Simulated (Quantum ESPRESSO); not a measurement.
# HfN (Fm-3m): zone-centre phonons

Which modes does HfN (Fm-3m) have at the zone centre?

Method: DFT LDA, scalar-relativistic, plane waves, PseudoDojo norm-conserving pseudopotentials, in Quantum ESPRESSO 7.5.

The database entry behind the starting cell differs from later determinations by our own check (about 0.3 % short), so it need not match the best structure at ambient conditions.

## Step 1: The starting structure

The structure is cubic, space group Fm-3m (No. 225). The conventional cell has a = 4.512 Å, b = 4.512 Å, c = 4.512 Å, α = 90.00°, β = 90.00°, γ = 90.00°. Hf has 6 N at 2.26 Å nearest. Nearest to N lie 6 Hf at 2.26 Å. Farther neighbours and most contacts between anions are not listed.

## Step 2: A probe with smearing

A cheap run with smearing and empty bands tells whether the crystal has a gap, which decides between fixed occupations and smearing later on.

probe.in reads:

```
&control
   calculation = 'scf'
   prefix = 'x'
   outdir = './tmp'
   pseudo_dir = './pseudo'
   tprnfor = .true.
   tstress = .true.
   verbosity = 'high'
/
&system
   ibrav = 2
   celldm(1) = 8.52644427
   nat = 2
   ntyp = 2
   ecutwfc = 92.0
   occupations = 'smearing'
   smearing = 'gaussian'
   degauss = 0.01
/
&electrons
   conv_thr = 1.0d-07
   mixing_beta = 0.7
   electron_maxstep = 100
/
ATOMIC_SPECIES
 Hf    178.4900  Hf.upf
 N      14.0070  N.upf
ATOMIC_POSITIONS crystal
 Hf     0.000000000   0.000000000   0.000000000
 N      0.500000000   0.500000000   0.500000000
K_POINTS automatic
 8 8 8 0 0 0
```

Launch:

```bash
OMP_NUM_THREADS=1 mpirun -n 4 pw.x -nk 4 -in probe.in > probe.out
```

Log:

```text
[banners, grids, parts of the stress and lines that vanish by symmetry left out]
Program PWSCF v.7.5
     bravais-lattice index     =            2
     lattice parameter (alat)  =       8.5264  a.u.
[...]
kinetic-energy cutoff     =      92.0000  Ry
     charge density cutoff     =     368.0000  Ry
     scf convergence threshold =      1.0E-07
[...]
Exchange-correlation= SLA  PW   NOGX NOGC
                           (   1   4   0   0   0   0   0)
[...]
48 Sym. Ops., with inversion, found
[...]
(     0          1          0      )
                  (     0          0          1      )
[...]
(  0.0000000  1.0000000  0.0000000 )
                  (  0.0000000  0.0000000  1.0000000 )
[...]
(     1          0         -1      )
                  (     0          0         -1      )
[...]
(  0.0000000 -1.0000000  0.0000000 )
[...]
(     0          1         -1      )
                  (     0          1          0      )
[...]
( -1.0000000  0.0000000  0.0000000 )
                  (  0.0000000  1.0000000  0.0000000 )
[...]
number of k points=    29  Gaussian smearing, width (Ry)=  0.0100
[...]
End of self-consistent calculation
[...]
the Fermi energy is    18.4042 ev
!    total energy              =    -133.92293586 Ry
[...]
convergence has been achieved in   9 iterations
[...]
atom    1 type  1   force =     0.00000000    0.00000000    0.00000000
     atom    2 type  2   force =     0.00000000    0.00000000   -0.00000000
[...]
Total force =     0.000000     Total SCF correction =     0.000000
[...]
total   stress  (Ry/bohr**3)                   (kbar)     P=     -121.46
[...]
XML data file, charge density, pseudopotentials, collected wavefunctions

   JOB DONE.
```

Elapsed: 5 s, on 4 MPI ranks of Arm Neoverse V1, shared host.

This step gave:

```
volume per atom   : 11.48 Å³
pressure          : -12.15 GPa
gap on the k-mesh : 0 eV
```

No gap opens on this mesh, so smearing is kept; the start stands at -12 GPa.

## Step 3: Relaxation

The relaxation runs at a cutoff a fifth above that of the response, since stress converges more slowly with the basis than frequencies do. Forces and stress are brought to rest with tight thresholds.

relax.in reads:

```
&control
   calculation = 'vc-relax'
   prefix = 'x'
   outdir = './tmp'
   pseudo_dir = './pseudo'
   tprnfor = .true.
   tstress = .true.
   forc_conv_thr = 2.0d-05
   etot_conv_thr = 1.0d-07
   nstep = 40
/
&system
   ibrav = 2
   celldm(1) = 8.52644427
   nat = 2
   ntyp = 2
   ecutwfc = 110
   occupations = 'smearing'
   smearing = 'mv'
   degauss = 0.02
/
&electrons
   conv_thr = 1.0d-11
   mixing_beta = 0.7
   electron_maxstep = 100
/
&ions
/
&cell
   press_conv_thr = 0.2
/
ATOMIC_SPECIES
 Hf    178.4900  Hf.upf
 N      14.0070  N.upf
ATOMIC_POSITIONS crystal
 Hf     0.000000000   0.000000000   0.000000000
 N      0.500000000   0.500000000   0.500000000
K_POINTS automatic
 14 14 14 0 0 0
```

Launch:

```bash
OMP_NUM_THREADS=1 mpirun -n 4 pw.x -nk 4 -in relax.in > relax.out
```

Log:

```text
[banners, grids, parts of the stress and lines that vanish by symmetry left out]
[banner, memory and clock lines left out]
Program PWSCF v.7.5

[...]
kinetic-energy cutoff     =     110.0000  Ry
     charge density cutoff     =     440.0000  Ry
     scf convergence threshold =      1.0E-11
[...]
energy convergence thresh.=      1.0E-07
     force convergence thresh. =      2.0E-05
     press convergence thresh. =      2.0E-01
     Exchange-correlation= SLA  PW   NOGX NOGC
                           (   1   4   0   0   0   0   0)
[...]
48 Sym. Ops., with inversion, found
[...]
number of k points=   104  Marzari-Vanderbilt smearing, width (Ry)=  0.0200
[...]
End of self-consistent calculation
[...]
the Fermi energy is    18.4197 ev
!    total energy              =    -133.92378792 Ry
[...]
convergence has been achieved in  11 iterations
[...]
atom    1 type  1   force =     0.00000000    0.00000000   -0.00000000
     atom    2 type  2   force =    -0.00000000   -0.00000000    0.00000000
     Total force =     0.000000     Total SCF correction =     0.000000
[...]
total   stress  (Ry/bohr**3)                   (kbar)     P=     -123.65
[...]
number of bfgs steps    =   0
[...]
CELL_PARAMETERS (alat=  8.52644427)
[...]
ATOMIC_POSITIONS (crystal)
Hf              -0.0000000000       -0.0000000000        0.0000000000
N                0.5000000000        0.5000000000        0.5000000000
[...]
New effective cutoffs (rho, wfc):  457.81  114.76
[...]
End of self-consistent calculation
[...]
the Fermi energy is    19.6791 ev
!    total energy              =    -133.92604502 Ry
[...]
convergence has been achieved in   9 iterations
[...]
atom    1 type  1   force =     0.00000000    0.00000000   -0.00000000
     atom    2 type  2   force =    -0.00000000   -0.00000000    0.00000000
     Total force =     0.000000     Total SCF correction =     0.000000
[...]
total   stress  (Ry/bohr**3)                   (kbar)     P=       64.94
[...]
number of bfgs steps    =   1
[...]
CELL_PARAMETERS (alat=  8.52644427)
[...]
ATOMIC_POSITIONS (crystal)
Hf              -0.0000000000       -0.0000000000        0.0000000000
N                0.5000000000        0.5000000000        0.5000000000
[...]
New effective cutoffs (rho, wfc):  451.30  113.13
[...]
End of self-consistent calculation
[...]
the Fermi energy is    19.2478 ev
!    total energy              =    -133.92667911 Ry
[...]
convergence has been achieved in   9 iterations
[...]
atom    1 type  1   force =    -0.00000000    0.00000000   -0.00000000
     atom    2 type  2   force =    -0.00000000   -0.00000000   -0.00000000
     Total force =     0.000000     Total SCF correction =     0.000000
[...]
total   stress  (Ry/bohr**3)                   (kbar)     P=       -4.56
[...]
number of bfgs steps    =   2
[...]
CELL_PARAMETERS (alat=  8.52644427)
[...]
ATOMIC_POSITIONS (crystal)
[...]
New effective cutoffs (rho, wfc):  451.72  113.24
[...]
End of self-consistent calculation
[...]
the Fermi energy is    19.2762 ev
!    total energy              =    -133.92668249 Ry
[...]
convergence has been achieved in   7 iterations
[...]
atom    1 type  1   force =     0.00000000    0.00000000    0.00000000
     atom    2 type  2   force =    -0.00000000   -0.00000000   -0.00000000
     Total force =     0.000000     Total SCF correction =     0.000000
[...]
total   stress  (Ry/bohr**3)                   (kbar)     P=       -0.15
[...]
number of bfgs steps    =   3
[...]
small trust_radius: resetting bfgs history
[...]
CELL_PARAMETERS (alat=  8.52644427)
[...]
ATOMIC_POSITIONS (crystal)
[...]
New effective cutoffs (rho, wfc):  451.75  113.24
[...]
End of self-consistent calculation
[...]
the Fermi energy is    19.2777 ev
!    total energy              =    -133.92668249 Ry
[...]
convergence has been achieved in   5 iterations
[...]
atom    1 type  1   force =     0.00000000    0.00000000    0.00000000
     atom    2 type  2   force =     0.00000000    0.00000000    0.00000000
     Total force =     0.000000     Total SCF correction =     0.000000
[...]
total   stress  (Ry/bohr**3)                   (kbar)     P=        0.09
[...]
bfgs converged in   5 scf cycles and   4 bfgs steps
[...]
End of BFGS Geometry Optimization
     Final enthalpy           =    -133.9266824938 Ry
     File ./tmp/x.bfgs deleted, as requested
[...]
CELL_PARAMETERS (alat=  8.52644427)
[...]
ATOMIC_POSITIONS (crystal)
Hf              -0.0000000000       -0.0000000000        0.0000000000
N                0.5000000000        0.5000000000        0.5000000000
[...]
Final scf calculation at the relaxed structure.
[...]
kinetic-energy cutoff     =     110.0000  Ry
     charge density cutoff     =     440.0000  Ry
     scf convergence threshold =      1.0E-13
[...]
press convergence thresh. =      2.0E-01
     Exchange-correlation= SLA  PW   NOGX NOGC
                           (   1   4   0   0   0   0   0)
[...]
48 Sym. Ops., with inversion, found
[...]
number of k points=   104  Marzari-Vanderbilt smearing, width (Ry)=  0.0200
[...]
c_bands:  1 eigenvalues not converged
     c_bands:  1 eigenvalues not converged
[...]
End of self-consistent calculation
[...]
the Fermi energy is    19.2777 ev
!    total energy              =    -133.92668021 Ry
[...]
convergence has been achieved in  14 iterations
[...]
atom    1 type  1   force =     0.00000000    0.00000000    0.00000000
     atom    2 type  2   force =     0.00000000    0.00000000    0.00000000
     Total force =     0.000000     Total SCF correction =     0.000000
[...]
total   stress  (Ry/bohr**3)                   (kbar)     P=        0.07
[...]
XML data file, charge density, pseudopotentials, collected wavefunctions
```

Wall time 1.9 min (4 MPI ranks); 7.8 min of CPU time.

Step by step:

| step | energy less that of the first step (eV) | largest force (eV/Å) | pressure (GPa) | volume (Å³) |
| --- | --- | --- | --- | --- |
| 1 | 0.0000 | 0.0000 | -12.37 | 22.96 |
| 2 | -0.0307 | 0.0000 | 6.49 | 21.55 |
| 3 | -0.0393 | 0.0000 | -0.46 | 22.01 |
| 4 | -0.0394 | 0.0000 | -0.01 | 21.98 |
| 5 | -0.0394 | 0.0000 | 0.01 | 21.98 |
| 6 | -0.0394 | 0.0000 | 0.01 | 21.98 |

| conventional cell, symmetrised | before | after | change |
| --- | --- | --- | --- |
| a (Å) | 4.512 | 4.447 | -1.4 % |
| b (Å) | 4.512 | 4.447 | -1.4 % |
| c (Å) | 4.512 | 4.447 | -1.4 % |
| volume (Å³/atom) | 11.48 | 10.99 | -4.3 % |

Final coordinates:

```cif
data_structure
_symmetry_space_group_name_H-M 'P 1'
_symmetry_Int_Tables_number 1
_cell_length_a 3.1443
_cell_length_b 3.1443
_cell_length_c 3.1443
_cell_angle_alpha 60.000
_cell_angle_beta 60.000
_cell_angle_gamma 60.000
_cell_volume 21.98
loop_
_atom_site_label
_atom_site_type_symbol
_atom_site_fract_x
_atom_site_fract_y
_atom_site_fract_z
_atom_site_occupancy
Hf1 Hf 0.00000 0.00000 0.00000 1
N2 N 0.50000 0.50000 0.50000 1
```

The last row of the table of steps is pw.x's closing run on a basis chosen anew for the final cell, so its energy can jump.

Read from the output:

```yaml
volume_per_atom: 10.99 Å³
pressure: 0.007000 GPa
```

The volume changes by -4.3 % from the cell with which this run began.

## Step 4: Self-consistent run for the response

Perturbation theory inherits every error of the wavefunctions, so the threshold is set near the limit of the arithmetic. Smearing stays on, as the first look found no gap above 0.3 eV.

scf.in reads:

```
&control
   calculation = 'scf'
   prefix = 'x'
   outdir = './tmp'
   pseudo_dir = './pseudo'
   tprnfor = .true.
   tstress = .true.
/
&system
   ibrav = 2
   celldm(1) = 8.40306386
   nat = 2
   ntyp = 2
   ecutwfc = 92.0
   occupations = 'smearing'
   smearing = 'mv'
   degauss = 0.02
/
&electrons
   conv_thr = 1.0d-12
   mixing_beta = 0.7
   electron_maxstep = 100
/
ATOMIC_SPECIES
 Hf    178.4900  Hf.upf
 N      14.0070  N.upf
ATOMIC_POSITIONS crystal
 Hf     0.000000000   0.000000000   0.000000000
 N      0.500000000   0.500000000   0.500000000
K_POINTS automatic
 16 16 16 0 0 0
```

Launch:

```bash
OMP_NUM_THREADS=1 mpirun -n 4 pw.x -nk 4 -in scf.in > scf.out
```

Log:

```text
[banners, grids, parts of the stress and lines that vanish by symmetry left out]
[banner, memory and clock lines left out]
Program PWSCF v.7.5

[...]
kinetic-energy cutoff     =      92.0000  Ry
     charge density cutoff     =     368.0000  Ry
     scf convergence threshold =      1.0E-12
[...]
Exchange-correlation= SLA  PW   NOGX NOGC
                           (   1   4   0   0   0   0   0)
[...]
48 Sym. Ops., with inversion, found
[...]
number of k points=   145  Marzari-Vanderbilt smearing, width (Ry)=  0.0200
[...]
End of self-consistent calculation
[...]
the Fermi energy is    19.2760 ev
!    total energy              =    -133.92688414 Ry
[...]
convergence has been achieved in  13 iterations
[...]
atom    1 type  1   force =    -0.00000000   -0.00000000    0.00000000
     atom    2 type  2   force =     0.00000000   -0.00000000   -0.00000000
     Total force =     0.000000     Total SCF correction =     0.000000
[...]
total   stress  (Ry/bohr**3)                   (kbar)     P=       -0.40
[...]
XML data file, charge density, pseudopotentials, collected wavefunctions
```

Elapsed: 26 s, on 4 MPI ranks.

Numbers from this step:

```yaml
pressure: -0.04 GPa
```

The cell stands at -0.04 GPa, close enough for phonons.

## Step 5: Linear response at Γ

At q = 0 one unit cell holds all displacements; symmetry groups them into irreducible representations that are solved one by one. With smeared occupations no response to a homogeneous field can be asked.

ph.in reads:

```
phonons
&inputph
   prefix = 'x'
   outdir = './tmp'
   fildyn = 'g.dyn'
   tr2_ph = 1.0d-18
   alpha_mix(1) = 0.4
   nmix_ph = 8
/
0.000000000000 0.000000000000 0.000000000000
```

Launch:

```bash
OMP_NUM_THREADS=1 mpirun -n 4 ph.x -nk 4 -in ph.in > ph.out
```

Log:

```text
[banners, grids, parts of the stress and lines that vanish by symmetry left out]
[banner, memory and clock lines left out]
Program PHONON v.7.5

     ./tmp/x.save/

     IMPORTANT: XC functional enforced from input :
     Exchange-correlation= PW
                           (   1   4   0   0   0   0   0)
     Any further DFT definition will be discarded
     Please, verify this is what you really want

     G-vector sticks info

     Reading collected, re-writing distributed wavefunctions in ./tmp/

     Number and degeneracy of irreps per q-point
       N         xq(1)         xq(2)         xq(3)   N irreps
       1   0.000000000   0.000000000   0.000000000       2
        3   3

     Calculation of q =    0.0000000   0.0000000   0.0000000

     phonons

     bravais-lattice index     =            2
     lattice parameter (alat)  =       8.4031  a.u.
     unit-cell volume          =     148.3382 (a.u.)^3
     number of atoms/cell      =            2
     number of atomic types    =            2
     kinetic-energy cut-off    =      92.0000  Ry
     charge density cut-off    =     368.0000  Ry
     convergence threshold     =      1.0E-18
     beta                      =       0.4000
     number of iterations used =            8
     Exchange-correlation= PW
                           (   1   4   0   0   0   0   0)

     celldm(1)=    8.40306  celldm(2)=    0.00000  celldm(3)=    0.00000
     celldm(4)=    0.00000  celldm(5)=    0.00000  celldm(6)=    0.00000

     crystal axes: (cart. coord. in units of alat)
               a(1) = ( -0.5000  0.0000  0.5000 )
               a(2) = (  0.0000  0.5000  0.5000 )
               a(3) = ( -0.5000  0.5000  0.0000 )

     reciprocal axes: (cart. coord. in units 2 pi/alat)
               b(1) = ( -1.0000 -1.0000  1.0000 )
               b(2) = (  1.0000  1.0000  1.0000 )
               b(3) = ( -1.0000  1.0000 -1.0000 )

     Atoms inside the unit cell:

     Cartesian axes

     site n.  atom      mass           positions (alat units)
        1  Hf    178.4900   tau(    1) = (    0.00000    0.00000    0.00000  )
        2  N      14.0070   tau(    2) = (   -0.50000    0.50000    0.50000  )

     Computing dynamical matrix for
                    q = (   0.0000000   0.0000000   0.0000000 )

     49 Sym.Ops. (with q -> -q+G )

     G cutoff =  658.2084  (  17573 G-vectors)     FFT grid: ( 40, 40, 40)

     number of k points=   145  Marzari-Vanderbilt smearing, width (Ry)=  0.0200

     PseudoPot. # 1 for Hf read from file:
     ./pseudo/Hf.upf
     Pseudo is Norm-conserving + core correction, Zval = 12.0
     Using radial grid of 1618 points,  8 beta functions with:
                l(1) =   0
                l(2) =   0
                l(3) =   1
                l(4) =   1
                l(5) =   2
                l(6) =   2
                l(7) =   3
                l(8) =   3

     PseudoPot. # 2 for N  read from file:
     ./pseudo/N.upf
     Pseudo is Norm-conserving + core correction, Zval =  5.0
     Using radial grid of 1058 points,  4 beta functions with:
                l(1) =   0
                l(2) =   0
                l(3) =   1
                l(4) =   1

     Mode symmetry, O_h (m-3m)  point group:

     Atomic displacements:
     There are    2 irreducible representations

     Representation     1      3 modes -  To be done

     Representation     2      3 modes -  To be done

     Alpha used in Ewald sum =   2.8000

     Representation #   1 modes #   1   2   3

     Self-consistent Calculation
      iter #   1   av.it.:   6.4
      thresh= 1.000E-02 alpha_mix =  0.400 |ddv_scf|^2 =  4.198E-07
      iter #   2   av.it.:  11.3
      thresh= 6.479E-05 alpha_mix =  0.400 |ddv_scf|^2 =  5.142E-08
      iter #   3   av.it.:  11.7
      thresh= 2.268E-05 alpha_mix =  0.400 |ddv_scf|^2 =  4.978E-10
      iter #   4   av.it.:  12.2
      thresh= 2.231E-06 alpha_mix =  0.400 |ddv_scf|^2 =  2.066E-11
      iter #   5   av.it.:  12.2
      thresh= 4.545E-07 alpha_mix =  0.400 |ddv_scf|^2 =  4.029E-13
      iter #   6   av.it.:  11.7
      thresh= 6.347E-08 alpha_mix =  0.400 |ddv_scf|^2 =  5.688E-14
      iter #   7   av.it.:  12.4
      thresh= 2.385E-08 alpha_mix =  0.400 |ddv_scf|^2 =  9.400E-17
      iter #   8   av.it.:  11.9
      thresh= 9.695E-10 alpha_mix =  0.400 |ddv_scf|^2 =  9.388E-18
      iter #   9   av.it.:  12.1
      thresh= 3.064E-10 alpha_mix =  0.400 |ddv_scf|^2 =  4.222E-20

     End of self-consistent calculation

     Convergence has been achieved

     Representation #   2 modes #   4   5   6

     Self-consistent Calculation
      iter #   1   av.it.:   7.1
      thresh= 1.000E-02 alpha_mix =  0.400 |ddv_scf|^2 =  1.087E-06
      iter #   2   av.it.:  11.2
      thresh= 1.043E-04 alpha_mix =  0.400 |ddv_scf|^2 =  1.129E-07
      iter #   3   av.it.:  11.6
      thresh= 3.360E-05 alpha_mix =  0.400 |ddv_scf|^2 =  1.452E-09
      iter #   4   av.it.:  12.3
      thresh= 3.810E-06 alpha_mix =  0.400 |ddv_scf|^2 =  1.035E-11
      iter #   5   av.it.:  12.2
      thresh= 3.217E-07 alpha_mix =  0.400 |ddv_scf|^2 =  6.245E-13
      iter #   6   av.it.:  12.3
      thresh= 7.903E-08 alpha_mix =  0.400 |ddv_scf|^2 =  5.987E-14
      iter #   7   av.it.:  12.1
      thresh= 2.447E-08 alpha_mix =  0.400 |ddv_scf|^2 =  1.221E-16
      iter #   8   av.it.:  11.8
      thresh= 1.105E-09 alpha_mix =  0.400 |ddv_scf|^2 =  2.223E-17
      iter #   9   av.it.:  12.4
      thresh= 4.715E-10 alpha_mix =  0.400 |ddv_scf|^2 =  1.658E-19

     End of self-consistent calculation

     Convergence has been achieved

     Number of q in the star =    1
     List of q in the star:
          1   0.000000000   0.000000000   0.000000000

     Diagonalizing the dynamical matrix

     q = (    0.000000000   0.000000000   0.000000000 )

 **************************************************************************
     freq (    1) =       0.027815 [THz] =       0.927803 [cm-1]
     freq (    2) =       0.027815 [THz] =       0.927803 [cm-1]
     freq (    3) =       0.027815 [THz] =       0.927803 [cm-1]
     freq (    4) =      15.789554 [THz] =     526.682839 [cm-1]
     freq (    5) =      15.789554 [THz] =     526.682839 [cm-1]
     freq (    6) =      15.789554 [THz] =     526.682839 [cm-1]
 **************************************************************************

     Mode symmetry, O_h (m-3m)  point group:

     freq (   1-   3) =          0.9  [cm-1]   --> T_1u G_15  G_4- I
     freq (   4-   6) =        526.7  [cm-1]   --> T_1u G_15  G_4- I
```

Elapsed: 4.7 min, on 4 MPI ranks.

Numbers from this step:

* largest acoustic frequency at the zone centre before the sum rule: 0.93 cm⁻¹
* highest optical zone-centre mode (no LO-TO term): 526.7 cm⁻¹
* lowest optical zone-centre mode: 526.7 cm⁻¹

The acoustic modes at Γ come out as far as 0.9 cm⁻¹ from zero, where they should vanish, a small numerical error.

(Continued in part 2 of 3.)

[Host names and launcher messages were left out of these logs when they were recorded.]

[Logs are printed without paths, hosts, clocks, repeated set-up lines and the standing remarks that a program may print on its own settings, such as how far it seeks lower states.]

[Hosts, paths, dates, database ids (printed as entryN), source tags and the programs' standing remarks are cut or masked in the printed files.]
